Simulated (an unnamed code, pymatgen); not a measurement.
# Diffraction from Ti3SnPbS2 with vacancies on the Sn site 2

Space group R-3m (no. 166), a = 5.9810 Å, c = 14.0097 Å.

```
site  atom    x    y       z
  3a    Pb    0    0       0
  3b    Sn  1/3  2/3     1/6
  9e    Ti    0  1/2       0
  6c     S  1/3  2/3  0.8834
```

A made-up structure: cell and coordinates come from a r2SCAN relaxation of a made-up starting structure.

Simulated with pymatgen: kinematic powder X-ray diffraction, neutral independent atoms without anomalous dispersion, Lorentz-polarisation factor of an unpolarised beam without monochromator; isotropic B of 0.47 Å² (Pb), 0.5 Å² (Sn), 0.85 Å² (Ti) and 0.66 Å² (S). The library's third form-factor coefficient of Sn was corrected from 2.118 to 2.78. In this Laue class inequivalent planes fall at the same angle; a line is named by one strong member, which may differ between radiations.

Radiation: Co Kα (mean) X-rays, λ = 1.79026 Å; lines of intensity 0.1 or more. Sites are counted in the order of the table. The series: vacancies on the Sn site 2. At x = 0.3 the mixed sites hold 0.7 Sn (multiplicity 3), and the other members scale with x.

The cell is held, so positions stay and only intensities move (strongest line of each pattern = 100).

```csv
2θ (°),hkl,x = 0,0.02,0.2,0.3
21.23,101,6.2,7.0,16.6,24.6
22.10,003,31.3,32.5,45.9,55.3
24.82,012,85.9,85.1,77.6,73.1
34.83,110,100.0,100.0,100.0,100.0
35.94,104,80.4,80.3,79.6,79.1
41.16,021,31.0,32.0,43.2,51.0
41.64,113,<0.1,<0.1,0.8,1.8
42.59,015,4.5,4.8,8.1,10.6
43.25,202,76.4,76.6,78.2,79.2
45.08,006,27.1,27.2,28.1,28.6
50.92,024,73.1,73.5,76.7,78.7
54.99,211,1.5,1.7,3.5,5.0
56.15,205,16.4,16.9,22.3,26.0
56.69,122,21.2,21.1,19.6,18.8
57.30,107,<0.1,<0.1,<0.1,0.1
58.20,116,26.6,26.5,25.4,24.8
62.46,300,18.3,18.3,18.3,18.3
63.18,214,31.3,31.3,31.1,31.0
65.31,018,10.4,10.4,10.1,9.9
67.11,303,<0.1,<0.1,0.4,0.8
67.80,125,2.5,2.6,4.3,5.6
68.84,027,3.0,3.1,4.5,5.5
70.20,009,2.8,2.9,3.8,4.4
73.55,220,25.0,25.1,26.3,27.1
76.20,208,17.2,17.2,17.8,18.2
77.56,131,0.7,0.8,1.5,2.0
77.89,223,5.5,5.7,8.1,9.7
79.00,312,8.4,8.4,7.9,7.6
79.52,217,<0.1,<0.1,<0.1,0.2
80.30,306,10.8,10.8,10.4,10.2
80.82,119,1.8,1.9,3.0,3.9
82.89,1 0 10,7.0,7.0,6.9,6.9
84.67,134,14.2,14.1,14.1,14.1
86.60,128,10.0,10.0,9.7,9.6
87.93,401,3.2,3.3,4.5,5.3
88.89,315,1.4,1.4,2.3,3.0
89.33,042,9.2,9.3,9.5,9.6
```

Among lines that reach an intensity of 2 and stay in both lists, at x = 0.3 101 rises most in proportion (6.2 to 24.6) and 012 falls most (85.9 to 73.1). Each list is scaled to its own strongest line, so a change of that line moves all others; ratios of lines are what counts.

The same ends with neutrons of λ = 2.52 Å (isotropic B of 0.29 Å² (Pb), 0.25 Å² (Sn), 0.45 Å² (Ti) and 0.44 Å² (S)), 2θ from 5° to 80°, the lines of either list (24 at most); a dash means under 0.1:

```csv
2θ (°),hkl,x = 0,0.3
30.06,101,24.8,44.7
31.31,003,13.8,10.9
35.22,012,58.5,51.3
49.84,110,100.0,100.0
51.48,104,80.9,79.8
59.31,021,4.3,2.3
60.04,113,2.6,7.4
61.50,015,15.3,24.3
62.49,202,-,0.4
65.32,006,0.5,0.1
74.47,024,7.5,5.6
```

Measured cost of this study's runs, whether or not they are used above (Ti3SnPbS2), all on 4 threads of Intel Xeon at 2.60GHz (Ice Lake), shared host:

| program | run | level | atoms | k-mesh | cutoff | runs | wall time |
| --- | --- | --- | --- | --- | --- | --- | --- |
| pymatgen | X-ray powder pattern | – | – | – | – | 4 | 1.6 to 1.7 s each |
| pymatgen | neutron powder pattern | – | – | – | – | 2 | 1.6 s each |
| unnamed code | cell relaxation | r2SCAN | 7 | 6×6×6 | 500 eV | 1 | 40 s |

[Logs are printed without paths, hosts, clocks, repeated set-up lines and the standing remarks that a program may print on its own settings, such as how far it seeks lower states.]

[A formula made up here can match a known compound.]
